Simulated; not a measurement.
# A BaO/NaCl heterostructure: alignment and tunnelling, part 5 of 5

Is the second crystal in BaO/NaCl a barrier for electrons, for holes, or both? The lead is BaO rock salt(001) and the layer set into it NaCl rock salt(001), on a common net of side 3.96 Å (+0.0 % and -1.6 % against typed lattice constants near PBE's). Layer spacings come from each crystal relaxed along the normal on that net, and the joins take the mean spacing. The first steps treat the bulk crystals alone. PBEsol has lattice constants of its own, so the true strain differs.

PBEsol DFT, plane waves, PAW files (the session's first sound run).

So far. Step 12 (Aligning the bands): The valence offset is -3.42 eV. Inside the windows the averaged potential varies by 0.0025 eV at most, within the program's limit of 0.03 eV. By hand: the valence edge lies +3.779 eV from the mean potential in the first crystal and -0.900 eV in the second, and the means differ by +1.263 eV across the join, so the offset is (-0.900) − (+3.779) + (+1.263) = -3.417 eV. Step 14 (Relaxation): The largest force component on a free atom ends at 0.027 eV/Å.

### Step 15. T(E) with relaxed joins, stack BaO 7 / NaCl 5, barrier thickness 13.96 Å

This step: PBEsol DFT, plane waves, PAW files; ballistic transmission by layer matching, the first crystal as both leads.

T(E) again on the relaxed positions.

input.yaml

```yaml
crystal:
  lattice:
    - [3.96, 0.0, 0.0]
    - [0.0, 3.96, 0.0]
    - [0.0, 0.0, 32.9621923523]
  atoms:
    - { symbol: O, position: [0.0, 0.0, 0.0021622921] }
    - { symbol: Ba, position: [0.5, 0.5, 0.002451252] }
    - { symbol: O, position: [0.5, 0.5, 0.0821381563] }
    - { symbol: Ba, position: [0.0, 0.0, 0.0821381563] }
    - { symbol: O, position: [0.0, 0.0, 0.1642763125] }
    - { symbol: Ba, position: [0.5, 0.5, 0.1642763125] }
    - { symbol: O, position: [0.5, 0.5, 0.2464144688] }
    - { symbol: Ba, position: [0.0, 0.0, 0.2464144688] }
    - { symbol: O, position: [0.0, 0.0, 0.3285526251] }
    - { symbol: Ba, position: [0.5, 0.5, 0.3285526251] }
    - { symbol: O, position: [0.5, 0.5, 0.4106907814] }
    - { symbol: Ba, position: [0.0, 0.0, 0.4106907814] }
    - { symbol: O, position: [0.0, 0.0, 0.4906666456] }
    - { symbol: Ba, position: [0.5, 0.5, 0.4903776857] }
    - { symbol: Cl, position: [0.5, 0.5, 0.5819650718] }
    - { symbol: Na, position: [0.0, 0.0, 0.5722740823] }
    - { symbol: Cl, position: [0.0, 0.0, 0.6616161515] }
    - { symbol: Na, position: [0.5, 0.5, 0.6641915717] }
    - { symbol: Cl, position: [0.5, 0.5, 0.7464144688] }
    - { symbol: Na, position: [0.0, 0.0, 0.7464144688] }
    - { symbol: Cl, position: [0.0, 0.0, 0.8312127861] }
    - { symbol: Na, position: [0.5, 0.5, 0.8286373659] }
    - { symbol: Cl, position: [0.5, 0.5, 0.9108638658] }
    - { symbol: Na, position: [0.0, 0.0, 0.9205548553] }
kpoints:
  mp_grid: { grid: [6, 6, 1] }
scf:
  occupations: { method: fixed }
  max_iter: 120
hamiltonian:
  xc: pbesol
output:
  eigenvalues: true
  dos: null
  transmission:
    leads: [[6, 8]]
    kpoints: [[0.0, 0.0]]
    e_range: [-1.5, 3.7]
    de: 0.07
  write_potential: true
  write_density: true
  volumetric_format: npy
checkpoint:
  write: relaxed.run
  compress: false
  write_wavefunctions: false
```

Launch:

```bash
$ dft run input.yaml --threads 8 --pin off --max-ram 20480MiB --backend cpu --events-out ev --progress --plain --runs-dir out
```

Numbers of over 12 decimals in the logs are rounded to 6 here.

The program printed:

```text
[...]
Crystal: 24 atoms, lattice volume = 516.900 Å³
Basis set: ecut = 420 eV, 10191 PW (Γ)
Bands: 120, of which v1, the nominal top of the filled ones, is band 96 counted from 1 (95 counted from 0)
Symmetry: 16 space group operations
[...]
k-points: 10 of 36
[...]
SCF iter   1: F=—  HF=-57683.680025 eV  |F-HF|=—  |Δ(HF+E_count)|=         —  Δρ=1.14e-2  dr2=6.96e-1  ethr=1.77e-3  ⟨swp⟩=5.5  Hψ=4418  notcnv=0  defer=198
[...]
SCF iter  10: F=-57683.535371 eV  HF=-57683.535371 eV  |F-HF|=2.31e-9  |Δ(HF+E_count)|=   3.71e-9  Δρ=1.32e-6  dr2=9.77e-9  ethr=5.21e-11  ⟨swp⟩=17.7  Hψ=7712  notcnv=0
SCF 1 converged in 10 iterations: F = -57683.535371 eV  dr2 = 9.77e-9
[...]
transmission: 17 of 49 steps passed
transmission: 30 of 49 steps passed
transmission: 43 of 49 steps passed
transmission: 49 of 49 steps passed
SCF converged after 10 iterations
Free energy (F): -57683.535371 eV
[...]
Internal energy: -57683.535371 eV  (E = F + TS)
E sigma→0 (E₀):  -57683.535371 eV
Fermi energy:    6.207529 eV
[...]
--- Band table (eV; the first three rows and the last of 10) ---
  k-point 0: bands = [... 92 lower, 6.0054, 6.0107, 6.0107, 6.2075, 8.1178, 8.3083, 8.6594, 9.1557, ... 20 higher]
  k-point 1: bands = [... 92 lower, 5.7371, 5.7441, 5.7854, 6.1466, 8.7554, 8.9302, 9.2499, 9.6884, ... 20 higher]
  k-point 2: bands = [... 92 lower, 5.2543, 5.6385, 5.6891, 5.9882, 10.3011, 10.3593, 10.4086, 10.5167, ... 20 higher]
  k-point 9: bands = [... 92 lower, 6.1763, 6.1763, 6.1857, 6.1857, 8.3641, 8.3641, 8.8907, 8.8907, ... 20 higher]
--- Transmission ---
  basis      : 137 plane waves across, 49 finite elements along
  points     : 1, as listed
[...]
channels       : 0.000000e0 a spin
[...]
slowest decay  : 0.2413 /Å at (0.0000, 0.0000)
  junction   : crystal 0 to crystal 0, 9.25 to 39.51 Å
    transmission   : 0.000000e0 a spin
[...]
```

It took 3.8 s on 8 threads of AMD EPYC 9R45, shared host; peak memory 2.9 GiB.

Numbers from this step:

- Fermi energy: 6.208 eV
- gap on the k-mesh: 1.910 eV
- potential step in the lower lead: 11.7 meV

One spin. The transmission, mean over the listed wavevectors by energy, zero at the highest filled level on the SCF mesh:

| energy (eV) | transmission, mean over the listed wavevectors |
| --- | --- |
| -1.50 | 0 |
| -1.36 | 5.9e-4 |
| -1.22 | 5.7e-4 |
| -1.08 | 4.2e-4 |
| -0.94 | 3.0e-4 |
| -0.80 | 2.1e-4 |
| -0.66 | 1.5e-4 |
| -0.52 | 9.7e-5 |
| -0.38 | 3.4e-5 |
| -0.24 | 6.6e-7 |
| -0.10 | 1.3e-7 |
| -0.03 | 5.8e-8 |
| 0.04 | 2.3e-8 |
| 0.18 | 0 |
| 0.32 | 0 |
| 0.46 | 0 |
| 0.60 | 0 |
| 0.74 | 0 |
| 0.88 | 0 |
| 1.02 | 0 |
| 1.16 | 0 |
| 1.30 | 0 |
| 1.44 | 0 |
| 1.58 | 0 |
| 1.72 | 0 |
| 1.86 | 9.3e-15 |
| 2.00 | 2.4e-13 |
| 2.14 | 5.0e-13 |
| 2.28 | 9.8e-13 |
| 2.42 | 1.9e-12 |
| 2.56 | 3.6e-12 |
| 2.70 | 7.0e-12 |
| 2.84 | 1.4e-11 |
| 2.98 | 2.7e-11 |
| 3.12 | 5.5e-11 |
| 3.26 | 1.1e-10 |
| 3.40 | 0.0572 |
| 3.54 | 0.233 |
| 3.68 | 0.374 |

At the listed wavevectors the lead's channels close after +0.11 eV and open again at +1.86 eV (grid energies). At +2.06 eV, 0.2 eV over the upper of these grid energies, the mean transmission is 3.4e-13, and at -0.09 eV it is 1.2e-7. In the worse lead the potential repeats within 12 meV, which the program lets pass.

### Step 16. Band offsets on the relaxed joins

This step: Band offsets by the line-up of averaged potentials, PBEsol DFT, plane waves, PAW files.

The spacings at the joins set the interface dipole, so the alignment is repeated on the relaxed stack.

align.yaml

```yaml
offset:
  left: { bulk: { run: BaO.run }, window: [6.115, 11.53], period: 2.7075 }
  right: { bulk: { run: NaCl.run }, window: [22.953, 27.607], period: 2.802 }
  interface: { run: relaxed.run, axis: 3 }
```

Launch:

```bash
$ dft align-bands align.yaml -- --threads 8 --pin off
```

The program printed:

```text
valence offset -2.138 eV, conduction offset +1.153 eV (right less left)
[...]
line-up +2.5414 eV
  of the cell's run: the potential's macroscopic average varies by 0.3545 eV from 22.953 to 27.607 Å, more than 0.03 eV: the crystal is too thin there to have an interior, or the window reaches out of it, or the period is not the layers'
```

Elapsed: 0.05 s, on 8 threads.

This step gave:

```yaml
valence_band_offset: -2.138 eV
conduction_band_offset: 1.153 eV
line_up_of_the_mean_potentials: 2.541 eV
climb_of_the_potential_across_the_left_window: -0.004460 eV
climb_of_the_potential_across_the_right_window: 0.2812 eV
```

The valence offset is -2.14 eV. The program warns that the averaged potential varies by up to 0.35 eV inside a window, over its limit of 0.03 eV, so these middles are not quite bulk-like. By hand: the valence edge lies +3.779 eV from the mean potential in the first crystal and -0.900 eV in the second, and the means differ by +2.541 eV across the join, so the offset is (-0.900) − (+3.779) + (+2.541) = -2.138 eV.

### Step 17. Results

- valence-band offset (barrier less lead): -3.42 eV
- conduction-band offset (barrier less lead): -0.126 eV
- valence-band offset, relaxed joins: -2.14 eV
- conduction-band offset, relaxed joins: 1.15 eV

**Reading.** On joins as laid the valence offset is -3.42 eV and the conduction offset -0.13 eV. The gaps are staggered (type II): the layer blocks holes and collects electrons. Relaxing the joins moves the cell's gap from 1.97 to 1.91 eV. The offsets join the lowest edges, whatever their valley, so carriers of one wavevector can meet a higher barrier. On relaxed joins the offsets are -2.14 and +1.15 eV, which changes the type of alignment. A semilocal functional narrows gaps, and that error enters the offsets. The transmission is the mean over the listed wavevectors alone, without spin-orbit coupling.

[Logs are printed without paths, hosts, clocks, repeated set-up lines and the standing remarks that a program may print on its own settings, such as how far it seeks lower states.]

[Hosts, paths, dates, database ids (printed as entryN), source tags and the programs' standing remarks are cut or masked in the printed files.]
